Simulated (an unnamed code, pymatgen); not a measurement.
# An unknown phase: cell and symmetry from its lines

A single-phase powder gives the lines below with neutrons of λ = 1.622 Å. It contains Y, Ti and Al. Its calculated density is 3.74 g/cm³.

Calculated pattern (pymatgen): kinematic powder neutron diffraction, constant wavelength, bound coherent scattering lengths of natural elements, Lorentz factor 1/(sin² θ cos θ), nuclear scattering alone, no thermal factor. In this Laue class inequivalent planes fall at the same angle; a line is named by one strong member, which may differ between radiations. Listed are the 25 strongest lines between 0° and 95°, the first 20.

```csv
2θ (°),d (Å),I
16.996,5.4881,96.0
22.874,4.0899,40.9
28.636,3.2794,100.0
40.174,2.3613,14.3
41.698,2.2787,36.2
43.912,2.1691,96.0
46.729,2.0450,10.9
50.076,1.9163,36.5
53.887,1.7899,8.0
58.110,1.6699,52.8
59.287,1.6397,20.2
63.287,1.5459,13.4
66.055,1.4880,47.6
68.222,1.4461,5.4
73.000,1.3634,38.3
73.007,1.3633,5.6
74.048,1.3468,29.6
75.607,1.3231,41.9
77.141,1.3008,7.9
86.257,1.1863,20.1
```

Q: What are the crystal system, the lattice parameters and the possible space groups?

The lines index on hexagonal axes, where 1/d² = 4(h² + hk + k²)/(3a²) + l²/c². Least squares over the listed lines gives 4/(3a²) = 0.059781 and 1/c² = 0.033202 Å⁻².

| 2θ (°) | 1/d² obs | hkl | 1/d² calc |
| --- | --- | --- | --- |
| 16.996 | 0.03320 | 001 | 0.03320 |
| 22.874 | 0.05978 | 100 | 0.05978 |
| 28.636 | 0.09299 | 101 | 0.09298 |
| 40.174 | 0.17934 | 110 | 0.17934 |
| 41.698 | 0.19259 | 102 | 0.19259 |
| 43.912 | 0.21255 | 111 | 0.21255 |
| 46.729 | 0.23912 | 200 | 0.23912 |
| 50.076 | 0.27233 | 021 | 0.27233 |
| 53.887 | 0.31215 | 112 | 0.31215 |
| 58.110 | 0.35859 | 103 | 0.35860 |
| 59.287 | 0.37194 | 202 | 0.37193 |
| 63.287 | 0.41847 | 210 | 0.41847 |
| 66.055 | 0.45167 | 211 | 0.45167 |
| 68.222 | 0.47816 | 113 | 0.47816 |
| 73.000 | 0.53794 | 023 | 0.53794 |
| 73.007 | 0.53803 | 300 | 0.53803 |
| 74.048 | 0.55127 | 212 | 0.55128 |
| 75.607 | 0.57124 | 301 | 0.57123 |
| 77.141 | 0.59102 | 014 | 0.59101 |
| 86.257 | 0.71057 | 114 | 0.71057 |

Cell: a = 4.7227 Å, c = 5.4881 Å; volume 106.0 Å³.

In the true structure no condition holds for general hkl: the lattice is primitive. The space group sets no further condition on zones or rows. Absences alone leave P3, P-3, P312, P321, P3m1, P31m, P-31m, P-3m1, P6, P-6, P6/m, P622, P6mm, P-6m2, P-62m and P6/mmm; intensities must choose among them.

The cell's mass is ρV/1.6605 = 239 u, which 1 × YTi2Al2 (238.60 u each) matches.

The pattern was computed from this structure, YTi2Al2, P-3m1 (no. 164):

| site | atom | x | y | z |
| --- | --- | --- | --- | --- |
| 1a | Y | 0 | 0 | 0 |
| 2d | Ti | 2/3 | 1/3 | 0.6404 |
| 2d | Al | 2/3 | 1/3 | 0.1715 |

A made-up structure: cell and coordinates come from a PBE relaxation of a made-up starting structure.

Run times and hardware (YTi2Al2), all on 4 threads of Arm Neoverse V2, shared host:

| program | run | level | atoms | k-mesh | cutoff | wall time |
| --- | --- | --- | --- | --- | --- | --- |
| pymatgen | neutron powder pattern | – | – | – | – | 1.3 s |
| unnamed code | cell relaxation | PBE | 5 | 7×7×4 | 420 eV | 18 s |

[Logs are printed without paths, hosts, clocks, repeated set-up lines and the standing remarks that a program may print on its own settings, such as how far it seeks lower states.]

[A formula made up here can match a known compound.]
